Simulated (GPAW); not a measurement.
# Screening of a field by 1T-IrO2 monolayer

Aim: the dipole that a field along the normal induces in 1T-IrO2 monolayer.

Program: GPAW 26.7.0. Level of theory: GPAW, PAW setups; layer in a repeated cell with vacuum, relaxation of atoms and in-plane cell, in the first sound run; inputs show where later runs differ. Results are calculated unless marked as measured.

## 1. Set-up

The cell holds 3 atoms: 2 O and 1 Ir. Cell: a = 2.810 Å, b = 2.810 Å, c = 18.161 Å, α = 90.0°, β = 90.0°, γ = 120.0°. Vacuum lies along c.

## 2. Relaxing the atoms

Forces are removed first; all later runs use this geometry.

File run.py:

```python
import json
import numpy as np
from ase import Atoms
from ase.filters import FrechetCellFilter
from ase.optimize import BFGS
from gpaw import GPAW, PW

slab = Atoms(
    ['O', 'Ir', 'O'],
    positions=[
        [1.40480, 0.81106, 8.00000],
        [0.00000, 0.00000, 9.08042],
        [-0.00000, 1.62213, 10.16084]],
    cell=[[2.80961, 0.0, 0.0], [-1.4048, 2.43319, 0.0], [0.0, 0.0, 18.1608]],
    pbc=[True, True, True])

slab.calc = GPAW(mode=PW(600), xc='PBE', kpts={'size': (12, 12, 1), 'gamma': True},
                 occupations={'name': 'fermi-dirac', 'width': 0.05}, nbands='160%',
                 convergence={'density': 1e-05}, maxiter=200,
                 symmetry={'tolerance': 1e-3}, txt='slab.txt')
result = {}
# The in-plane cell is free; stress needs a cell that repeats along all three vectors
path = []
opt = BFGS(FrechetCellFilter(slab, mask=[1, 1, 0, 0, 0, 1]), maxstep=0.2)
opt.attach(lambda: path.append((slab.get_potential_energy(), slab.positions.tolist(), slab.get_forces().tolist())))
result['relaxed'] = bool(opt.run(fmax=0.02, steps=45))
result['path'] = path
result['cell'] = slab.cell.tolist()
print('in-plane lattice', slab.cell.cellpar().round(4)[[0, 1, 5]])
energy = slab.get_potential_energy()
fermi = slab.calc.get_fermi_level()
v = slab.calc.get_electrostatic_potential().mean((0, 1)) - fermi
n = slab.calc.get_pseudo_density().mean((0, 1))
L = slab.cell[2, 2]
z = np.arange(len(v)) * L / len(v)
low, high = slab.positions[:, 2].min(), slab.positions[:, 2].max()
below, above = np.interp([low - 5.8, high + 5.8], z, v)
slopes = [np.interp(x, z, np.gradient(v, z)) for x in (low - 5.8, high + 5.8)]
eps = np.array([[slab.calc.get_eigenvalues(k, s) for k in range(len(slab.calc.get_ibz_k_points()))]
                for s in range(slab.calc.get_number_of_spins())]) - fermi
top, bottom = eps[eps < 0].max(), eps[eps > 0].min()
dipole = slab.get_dipole_moment()[2]
print(f'energy {energy:.4f} eV, Fermi level {fermi:.4f} eV, dipole {dipole:.5f} e A')
print(f'potential 5.8 A off the faces, from the Fermi level: lower {below:.4f} eV, upper {above:.4f} eV')
print(f'slope of the potential there: lower {slopes[0]:.5f}, upper {slopes[1]:.5f} eV/A')
print(f'nearest levels on the mesh: {top:.4f} and {bottom:.4f} eV')
print('magnetic moment', round(slab.get_magnetic_moment(), 3))
result.update(energy=energy, fermi=fermi, dipole=dipole, below=below, above=above, slopes=slopes, edges=[top, bottom],
              z=z.tolist(), v=v.tolist(), n=n.tolist(), positions=slab.positions.tolist(),
              forces=slab.get_forces(apply_constraint=False).tolist(), moments=slab.get_magnetic_moments().tolist())
json.dump(result, open('result.json', 'w'))
```

The run is started by

```console
$ OMP_NUM_THREADS=1 OPENBLAS_NUM_THREADS=1 python run.py
```

The program printed:

```text
Step          Energy          fmax
BFGS:    0      -20.108442        3.610970
BFGS:    1      -20.537099        2.022631
BFGS:    2      -20.753950        0.657398
BFGS:    3      -20.798754        0.752771
BFGS:    4      -20.928564        1.509923
BFGS:    5      -21.040985        2.159700
BFGS:    6      -21.126830        1.586175
BFGS:    7      -21.192205        1.303986
BFGS:    8      -21.322147        0.515887
BFGS:    9      -21.339944        0.020143
BFGS:   10      -21.338386        0.003263
in-plane lattice [  3.1076   3.1076 120.    ]
energy -21.3249 eV, Fermi level -3.2443 eV, dipole 0.00041 e A
potential 5.8 A off the faces, from the Fermi level: lower 6.3337 eV, upper 6.3316 eV
slope of the potential there: lower -0.00007, upper 0.00095 eV/A
nearest levels on the mesh: -0.0165 and 0.1143 eV
magnetic moment 0.0
```

The job ended after 5.1 min (1 thread of Intel Xeon at 2.60GHz (Ice Lake), shared host; peak memory 0.36 GiB).

This run has no spin polarisation, although Ir can carry a moment.

This step gave:

| Property | Result |
| --- | --- |
| dipole along the normal | 4.14e-4 e·Å |
| levels nearest the Fermi level on the mesh | -0.01651, 0.1143 eV from the Fermi level |

The electrostatic potential energy of an electron (without an applied field's), less the Fermi level, planar mean by z:

```
z (Å)  electrostatic potential energy of an electron (without an applied field's), less the Fermi level, planar mean (eV)
  0.0                                                                                                                6.33
  0.5                                                                                                                6.33
  1.0                                                                                                                6.33
  1.5                                                                                                                6.33
  2.0                                                                                                                6.33
  2.5                                                                                                                6.33
  3.0                                                                                                                6.33
  3.5                                                                                                                6.33
  4.0                                                                                                                6.33
  4.5                                                                                                                6.33
  5.0                                                                                                                6.33
  5.5                                                                                                                6.33
  6.0                                                                                                                6.32
  6.5                                                                                                                6.27
  7.0                                                                                                                5.97
  7.5                                                                                                                3.95
  8.0                                                                                                               -7.64
  8.5                                                                                                               -13.4
  9.0                                                                                                               -23.5
  9.5                                                                                                               -16.2
 10.0                                                                                                               -12.0
 10.5                                                                                                                1.90
 11.0                                                                                                                5.67
 11.5                                                                                                                6.22
 12.0                                                                                                                6.31
 12.5                                                                                                                6.32
 13.0                                                                                                                6.33
 13.5                                                                                                                6.33
 14.0                                                                                                                6.33
 14.5                                                                                                                6.33
 15.0                                                                                                                6.33
 15.5                                                                                                                6.33
 16.0                                                                                                                6.33
 16.5                                                                                                                6.33
 17.0                                                                                                                6.33
 17.5                                                                                                                6.33
 18.0                                                                                                                6.33
```

Pseudo valence density, planar mean against z:

z (Å), pseudo valence density, planar mean (e/Å³) and a bar:
```
      5.5       0.00 
      6.0       0.00 
      6.5       0.00 
      7.0       0.03 
      7.5       0.20 ###
      8.0       0.84 ##############
      8.5       1.04 ##################
      9.0       1.77 ##############################
      9.5       1.16 ####################
     10.0       1.00 #################
     10.5       0.36 ######
     11.0       0.05 #
     11.5       0.01 
     12.0       0.00 
     12.5       0.00 
     13.0       0.00
```

The relaxation lowered the energy of the cell by 1.24 eV (energies extrapolated to zero smearing; the optimiser's log prints free energies). The largest force left on a free atom is 0.0022 eV/Å.

## 3. Plane waves, PBE

With the geometry fixed, the planar mean of the potential gives the vacuum level on each side.

This step: GPAW, PAW setups; slab in vacuum (GPAW 26.7.0).

The cell differs from the one that the last finished run ended in (c 18.161 → 17.838 Å).

run.py: that of step 2 with these lines changed.

```diff
@@ -3,4 +3,2 @@
 from ase import Atoms
-from ase.filters import FrechetCellFilter
-from ase.optimize import BFGS
 from gpaw import GPAW, PW
@@ -10,21 +8,14 @@
     positions=[
-        [1.40480, 0.81106, 8.00000],
-        [0.00000, 0.00000, 9.08042],
-        [-0.00000, 1.62213, 10.16084]],
-    cell=[[2.80961, 0.0, 0.0], [-1.4048, 2.43319, 0.0], [0.0, 0.0, 18.1608]],
-    pbc=[True, True, True])
+        [1.55379, 0.89708, 8.00000],
+        [0.00000, 0.00000, 8.91888],
+        [-0.00000, 1.79417, 9.83775]],
+    cell=[[3.10759, -0.0, 0.0], [-1.55379, 2.69125, 0.0], [0.0, 0.0, 17.8378]],
+    pbc=[True, True, False])
 
-slab.calc = GPAW(mode=PW(600), xc='PBE', kpts={'size': (12, 12, 1), 'gamma': True},
+slab.calc = GPAW(mode=PW(500), xc='PBE', kpts={'size': (12, 12, 1), 'gamma': True},
                  occupations={'name': 'fermi-dirac', 'width': 0.05}, nbands='160%',
                  convergence={'density': 1e-05}, maxiter=200,
+                 poissonsolver={'dipolelayer': 'xy'},
                  symmetry={'tolerance': 1e-3}, txt='slab.txt')
 result = {}
-# The in-plane cell is free; stress needs a cell that repeats along all three vectors
-path = []
-opt = BFGS(FrechetCellFilter(slab, mask=[1, 1, 0, 0, 0, 1]), maxstep=0.2)
-opt.attach(lambda: path.append((slab.get_potential_energy(), slab.positions.tolist(), slab.get_forces().tolist())))
-result['relaxed'] = bool(opt.run(fmax=0.02, steps=45))
-result['path'] = path
-result['cell'] = slab.cell.tolist()
-print('in-plane lattice', slab.cell.cellpar().round(4)[[0, 1, 5]])
 energy = slab.get_potential_energy()
```

The program printed:

```text
energy -20.6455 eV, Fermi level -3.1812 eV, dipole -0.00039 e A
potential 5.8 A off the faces, from the Fermi level: lower 6.3229 eV, upper 6.3322 eV
slope of the potential there: lower -0.00094, upper 0.00094 eV/A
nearest levels on the mesh: -0.0168 and 0.1152 eV
magnetic moment 0.0
```

It took 28 s on 1 thread; peak memory 0.21 GiB.

This step gave:

```yaml
dipole_along_the_normal: -3.88e-4 e·Å
levels_nearest_the_fermi_level_on_the_mesh: -0.01684, 0.1152 eV from the Fermi level
upper_work_function: 6.332 eV
lower_work_function: 6.323 eV
```

Electrostatic potential energy of an electron (without an applied field's), less the Fermi level, planar mean against z:

```
z (Å)  electrostatic potential energy of an electron (without an applied field's), less the Fermi level, planar mean (eV)
    0                                                                                                                6.33
    1                                                                                                                6.32
    2                                                                                                                6.32
    3                                                                                                                6.32
    4                                                                                                                6.32
    5                                                                                                                6.32
    6                                                                                                                6.30
    7                                                                                                                5.65
    8                                                                                                               -12.1
    9                                                                                                               -23.5
   10                                                                                                               -7.63
   11                                                                                                                5.96
   12                                                                                                                6.32
   13                                                                                                                6.33
   14                                                                                                                6.33
   15                                                                                                                6.33
   16                                                                                                                6.33
   17                                                                                                                6.33
```

Pseudo valence density, planar mean against z:

```
z (Å)  pseudo valence density, planar mean (e/Å³)
    5                                      4.1e-5
    6                                     0.00131
    7                                      0.0547
    8                                        1.01
    9                                        1.73
   10                                       0.842
   11                                      0.0284
   12                                      7.3e-4
   13                                      2.3e-5
```

The potential is flat to 9.4e-4 eV/Å where it is read, so the vacuum is wide enough.

## 4. Field on

A uniform field along the normal polarises the slab; the atoms stay fixed, so this is the electronic response alone.

run.py: that of step 3 with these lines changed.

```diff
@@ -4,2 +4,3 @@
 from gpaw import GPAW, PW
+from gpaw.external import ConstantElectricField
 
@@ -18,2 +19,3 @@
                  poissonsolver={'dipolelayer': 'xy'},
+                 external=ConstantElectricField(-0.2, [0, 0, 1]),
                  symmetry={'tolerance': 1e-3}, txt='slab.txt')
```

The program printed:

```text
energy -20.6482 eV, Fermi level -3.1820 eV, dipole -0.02739 e A
potential 5.8 A off the faces, from the Fermi level: lower 6.0323 eV, upper 6.6249 eV
slope of the potential there: lower -0.00097, upper 0.00089 eV/A
nearest levels on the mesh: -0.0132 and 0.1151 eV
magnetic moment 0.0
```

Run time: 1.7 min. Hardware: 1 thread; peak memory 0.35 GiB.

Numbers from this step:

```
dipole along the normal                                         : -0.02739 e·Å
levels nearest the Fermi level on the mesh                      : -0.01319, 0.1151 eV from the Fermi level
potential below the slab, the applied field's own ramp left out : 6.032 eV from the Fermi level
potential above the slab, the applied field's own ramp left out : 6.625 eV from the Fermi level
```

The electrostatic potential energy of an electron (without an applied field's), less the Fermi level, planar mean by z:

```
z (Å)  electrostatic potential energy of an electron (without an applied field's), less the Fermi level, planar mean (eV)
    0                                                                                                                6.33
    1                                                                                                                6.03
    2                                                                                                                6.03
    3                                                                                                                6.03
    4                                                                                                                6.03
    5                                                                                                                6.03
    6                                                                                                                6.01
    7                                                                                                                5.38
    8                                                                                                               -12.3
    9                                                                                                               -23.5
   10                                                                                                               -7.44
   11                                                                                                                6.24
   12                                                                                                                6.61
   13                                                                                                                6.62
   14                                                                                                                6.62
   15                                                                                                                6.62
   16                                                                                                                6.63
   17                                                                                                                6.63
```

Force by atom:

```
atom  x (eV/Å)  y (eV/Å)  z (eV/Å)   size
  O1     0.000     0.000     0.063  0.063
 Ir2     0.000     0.000    -0.105  0.105
  O3     0.000     0.000     0.043  0.043
```

The dipole is now -0.0274 e Å, against -3.9e-4 in the run without a field.

(Part 1 of 2 ends here.)

[Logs are printed without paths, hosts, clocks, repeated set-up lines and the standing remarks that a program may print on its own settings, such as how far it seeks lower states.]

[Hosts, paths, dates, database ids (printed as entryN), source tags and the programs' standing remarks are cut or masked in the printed files.]
